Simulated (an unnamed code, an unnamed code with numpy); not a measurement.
# AlN (2H polytype, cell built by hand): band edges, effective masses and transport, part 2 of 2

Aim: where do the bands of AlN (2H polytype, cell built by hand) have their extrema, how heavy are electrons and holes, and what Seebeck coefficient follows?

unnamed code; DFT r2SCAN, scalar-relativistic, plane waves, PAW; PAW set soft_1.

So far, gap on the ground-state mesh (eV): step 2 (a first look on a coarse mesh) 4.77; step 3 (relaxing cell and atoms, k-mesh 9×9×4, smearing width 0.02 eV) 4.87; step 8 (k-mesh 9×9×4, smearing width 0.01 eV, other band count) 4.87.

## 9. Transport from the interpolated bands

Boltzmann transport with one relaxation time: doping only moves the chemical potential, and τ drops out of the Seebeck and Hall coefficients.

This step: DFT r2SCAN, scalar-relativistic, plane waves, PAW; PAW set soft_1 (unnamed code with numpy post-processing).

This step gave:

| Item | Value |
| --- | --- |
| hole density-of-states mass at 300 K | 1.7 m_e, all valleys |
| electron density-of-states mass at 300 K | 0.308 m_e, all valleys; rough where light |
| gap used | 4.874 eV |

Rigid bands, constant relaxation time; rows that the mesh does not resolve are left out; y agrees with x. Transport, by row, the first 40 of 47 rows:

```tsv
T (K)	doping (cm^-3, + holes)	mu - E_VBM (eV)	S x (uV/K)	S z (uV/K)	sigma/tau x (1/(Ω m s))	sigma/tau z (1/(Ω m s))	kappa_e/tau x (W/(m K s))	kappa_e/tau z (W/(m K s))	S² sigma/tau x (W/(m K² s))	S² sigma/tau z (W/(m K² s))	R_H, B along z (cm³/C)	Lorenz number (1e-8 V²/K²)	conductivity mass (m_e)	minority/majority carriers	mean S with tau ~ 1/DOS (uV/K)
300	-1.00e21	5.684	-33.5	-44.5	5.71e19	7.04e19	4.38e14	5.39e14	6.41e10	1.40e11	-0.00621	2.56	0.458	1.80e-97	32
300	-3.00e20	5.345	-22.7	-23.6	2.14e19	2.18e19	1.55e14	1.60e14	1.10e10	1.21e10	-0.0208	2.42	0.393	3.00e-91	-9.3
300	-1.00e20	5.114	-44.2	-43.7	8.03e18	8.19e18	5.68e13	5.81e13	1.57e10	1.56e10	-0.0625	2.36	0.349	6.90e-87	-21.5
300	-3.00e19	4.981	-91.1	-89.5	2.56e18	2.68e18	1.67e13	1.74e13	2.12e10	2.15e10	-0.209	2.18	0.326	3.90e-84	-60.3
300	-3.00e18	4.871	-251.3	-249.5	2.63e17	2.81e17	1.50e12	1.58e12	1.66e10	1.75e10	-2.08	1.89	0.314	2.80e-81	-207.9
300	-1.00e18	4.838	-342.6	-340.6	8.79e16	9.39e16	4.91e11	5.19e11	1.03e10	1.09e10	-6.25	1.86	0.313	2.90e-80	-296.9
300	-1.00e17	4.777	-539.4	-537.3	8.79e15	9.40e15	4.87e10	5.16e10	2.56e9	2.71e9	-62.6	1.84	0.313	3.10e-78	-492.6
300	1.00e17	0.1633	788.3	737.5	8.09e14	7.40e15	4.90e9	3.35e10	5.02e8	4.02e9	55.7	1.6	0.938	3.20e-78	699.8
300	1.00e18	0.1036	589.9	539.2	8.09e15	7.39e16	4.91e10	3.35e11	2.82e9	2.15e10	5.57	1.6	0.939	3.10e-80	501.6
300	3.00e18	0.075	495.4	444.9	2.43e16	2.21e17	1.47e11	1.00e12	5.97e9	4.37e10	1.85	1.61	0.941	3.50e-81	407.3
300	1.00e19	0.0429	392.3	342.3	8.14e16	7.27e17	4.95e11	3.34e12	1.25e10	8.52e10	0.554	1.62	0.95	3.00e-82	305.1
300	3.00e19	0.0117	299.2	250.9	2.47e17	2.11e18	1.52e12	1.00e13	2.21e10	1.33e11	0.182	1.67	0.973	3.00e-83	214.5
300	1.00e20	-0.0289	201.3	157.6	8.47e17	6.39e18	5.43e12	3.29e13	3.43e10	1.59e11	0.0529	1.8	1.05	1.90e-84	123.4
300	3.00e20	-0.0818	126.3	88.2	2.61e18	1.56e19	1.88e13	9.24e13	4.17e10	1.22e11	0.0169	2.08	1.22	8.00e-86	56
300	1.00e21	-0.1764	89.3	43.6	9.15e18	3.45e19	7.54e13	2.42e14	7.30e10	6.55e10	0.00805	2.48	1.6	6.20e-88	2.7
600	-1.00e21	5.661	-61.7	-78	5.63e19	6.92e19	9.52e14	1.16e15	2.14e11	4.20e11	-0.00627	2.81	0.465	5.30e-49	48.7
600	-3.00e20	5.338	-45.9	-48	2.12e19	2.17e19	3.07e14	3.24e14	4.47e10	5.01e10	-0.0209	2.44	0.396	9.00e-46	-19.2
600	-1.00e20	5.104	-85.3	-84.6	7.91e18	8.07e18	1.04e14	1.07e14	5.76e10	5.78e10	-0.0625	2.2	0.354	2.50e-43	-49
600	-3.00e19	4.96	-157.1	-155.1	2.50e18	2.59e18	3.00e13	3.10e13	6.16e10	6.23e10	-0.209	2	0.334	1.40e-41	-112.2
600	-1.00e19	4.877	-240	-237.7	8.46e17	8.85e17	9.66e12	1.00e13	4.87e10	5.00e10	-0.626	1.9	0.328	2.00e-40	-192
600	-3.00e18	4.804	-339.2	-336.9	2.55e17	2.68e17	2.85e12	2.96e12	2.94e10	3.04e10	-2.08	1.85	0.326	2.70e-39	-289.6
600	-1.00e18	4.745	-432.6	-430.2	8.53e16	8.95e16	9.45e11	9.82e11	1.60e10	1.66e10	-6.25	1.84	0.325	2.60e-38	-382.4
600	-1.00e17	4.625	-630.4	-628	8.54e15	8.96e15	9.43e10	9.80e10	3.39e9	3.54e9	-62.6	1.83	0.325	2.70e-36	-579.9
600	1.00e17	0.3895	911.3	834.8	8.85e14	4.98e15	1.47e10	4.81e10	7.35e8	3.47e9	69.8	1.91	1.25	2.70e-36	787.5
600	1.00e18	0.2704	712.9	636.5	8.85e15	4.98e16	1.47e11	4.81e11	4.50e9	2.02e10	6.98	1.91	1.25	2.70e-38	589.2
600	3.00e18	0.2134	618.4	541.9	2.66e16	1.49e17	4.42e11	1.44e12	1.02e10	4.38e10	2.33	1.92	1.25	3.00e-39	494.6
600	1.00e19	0.1506	515.1	438.7	8.86e16	4.95e17	1.48e12	4.80e12	2.35e10	9.52e10	0.7	1.92	1.26	2.60e-40	391.3
600	3.00e19	0.0922	421.7	345.5	2.66e17	1.46e18	4.45e12	1.44e13	4.74e10	1.74e11	0.235	1.95	1.27	2.80e-41	297.8
600	1.00e20	0.0244	322.7	246.7	8.95e17	4.64e18	1.51e13	4.75e13	9.32e10	2.82e11	0.0718	2.01	1.32	2.30e-42	198.1
600	3.00e20	-0.0469	241.3	165.3	2.74e18	1.23e19	4.68e13	1.38e14	1.59e11	3.36e11	0.0256	2.17	1.43	1.90e-43	113.8
600	1.00e21	-0.148	174.5	100.9	9.55e18	3.02e19	1.58e14	4.08e14	2.91e11	3.08e11	0.00959	2.44	1.71	8.20e-45	38.9
900	-1.00e21	5.628	-87.6	-104.8	5.54e19	6.79e19	1.48e15	1.77e15	4.25e11	7.46e11	-0.00631	2.94	0.473	1.30e-32	40.8
900	-3.00e20	5.322	-75.1	-82.1	2.08e19	2.16e19	4.88e14	5.55e14	1.17e11	1.46e11	-0.021	2.69	0.401	2.20e-30	-26.4
900	-1.00e20	5.086	-122	-122.8	7.72e18	7.91e18	1.50e14	1.61e14	1.15e11	1.19e11	-0.0627	2.2	0.362	1.40e-28	-75.3
900	-3.00e19	4.925	-204.4	-203.4	2.42e18	2.50e18	4.30e13	4.55e13	1.01e11	1.03e11	-0.209	1.99	0.345	3.70e-27	-152.4
900	-1.00e19	4.818	-292	-290.5	8.19e17	8.50e17	1.40e13	1.48e13	6.99e10	7.17e10	-0.627	1.92	0.34	4.40e-26	-238.2
900	-3.00e18	4.717	-393.2	-391.5	2.47e17	2.57e17	4.17e12	4.40e12	3.82e10	3.93e10	-2.09	1.89	0.338	5.40e-25	-338.6
900	-1.00e18	4.63	-487.1	-485.4	8.25e16	8.57e16	1.39e12	1.46e12	1.96e10	2.02e10	-6.27	1.88	0.337	5.00e-24	-432.3
900	-1.00e17	4.45	-685.2	-683.5	8.25e15	8.58e15	1.39e11	1.46e11	3.87e9	4.01e9	-62.7	1.88	0.337	5.10e-22	-630.3
900	1.00e17	0.6474	1004	911.1	9.49e14	3.56e15	2.41e10	6.19e10	9.57e8	2.95e9	86.3	2.24	1.55	5.10e-22	848
```

Mean of the diagonal. Seebeck coefficient against p-type doping:

```tsv
p-type doping (cm^-3)	300 K (μV/K)	600 K (μV/K)	900 K (μV/K)
1.0e17	771	886	973
1.0e18	573	687	775
3.0e18	479	593	680
1.0e19	376	490	577
3.0e19	283	396	483
1.0e20	187	297	382
3.0e20	114	216	295
1.0e21	74.1	150	212
```

Density of states against energy, zero at the valence-band maximum; read off at these points:

```tsv
energy (eV)	density of states (states/eV/cell)
-1.500	2.85
-1.250	3.58
-1.000	4.36
-0.860	5.03
-0.750	3.81
-0.500	1.95
-0.250	0.934
0.000	0.0445
0.250	0
0.500	0
0.750	0
1.000	0
1.250	0
1.500	0
1.750	0
2.000	0
2.250	0
2.500	0
2.750	0
3.000	0
3.250	0
3.500	0
3.750	0
4.000	0
4.250	0
4.500	0
4.750	0
5.000	0.019
5.250	0.037
5.500	0.056
5.750	0.350
6.000	0.774
6.250	1.40
```

Settings: bands on 18×18×10 points, 1436 star functions (5 a point), sums on 108×108×60; no shift of the gap.

The thermal density-of-states mass of electrons, 0.31 mₑ, agrees with 0.30 mₑ from the curvature and the valley count.

## 10. Results

| Quantity | Value |
| --- | --- |
| gap | 4.874 eV, direct |
| valence-band maximum | Γ |
| conduction-band minimum | Γ |
| electron masses (mₑ) | 0.297, 0.309, 0.309 |
| hole masses (mₑ) | 0.252, 4.55, 4.55 |
| Seebeck coefficient at 300 K, p-type 1e19 cm⁻³ (x, y, z) | 392, 392, 342 µV/K |

What this shows: AlN (2H polytype, cell built by hand) has a direct gap of 4.87 eV at this level, from Γ to Γ, with conductivity masses of 0.30 mₑ (from the curvature) for electrons and 0.68 mₑ for holes. The conduction valley is nearly isotropic. At 1e20 cm⁻³ and 300 K the power factor over τ is larger for holes, by a factor of 4.8; equal relaxation times are assumed, which favours heavy bands. Between 1e17 and 1e18 cm⁻³ the Seebeck coefficient of holes falls by 198 µV/K, the (k/e) ln 10 = 198 µV/K a decade of a non-degenerate gas. Semilocal functionals usually give gaps that are too small, and light masses that are too light along with them. The PAW files were made for PBE, whichever functional acts on the valence electrons. The cell was built by hand with ideal stacking and relaxed free-standing, without a substrate.

Wall times in the study that this comes from, which may hold more runs than are used here (unnamed code, r2SCAN, AlN, 4 atoms, cutoff 600 eV), all on 4 threads of Intel Xeon at 2.50GHz (Skylake/Cascade Lake), shared host:

| run | k-mesh | dense mesh | runs | wall time |
| --- | --- | --- | --- | --- |
| SCF | 6×6×4 | – | 1 | 3.2 s |
| cell relaxation | 9×9×4 | – | 2 | 7.9 to 23 s each |
| SCF, dense-mesh levels and bands, from a saved state | 9×9×4 | 18×18×10 | 1 | 14 s |
| SCF and states at listed k-points, from a saved state | 9×9×4 | – | 3 | 4.7 to 13 s each |

Each time is that of one step. Some steps read the files of earlier runs, which need not all be listed here.

[Launcher and loader lines and one remark on files are left out of these logs.]

[Logs are printed without paths, hosts, clocks, repeated set-up lines and the standing remarks that a program may print on its own settings, such as how far it seeks lower states.]

[Hosts, paths, dates, database ids (printed as entryN), source tags and the programs' standing remarks are cut or masked in the printed files.]
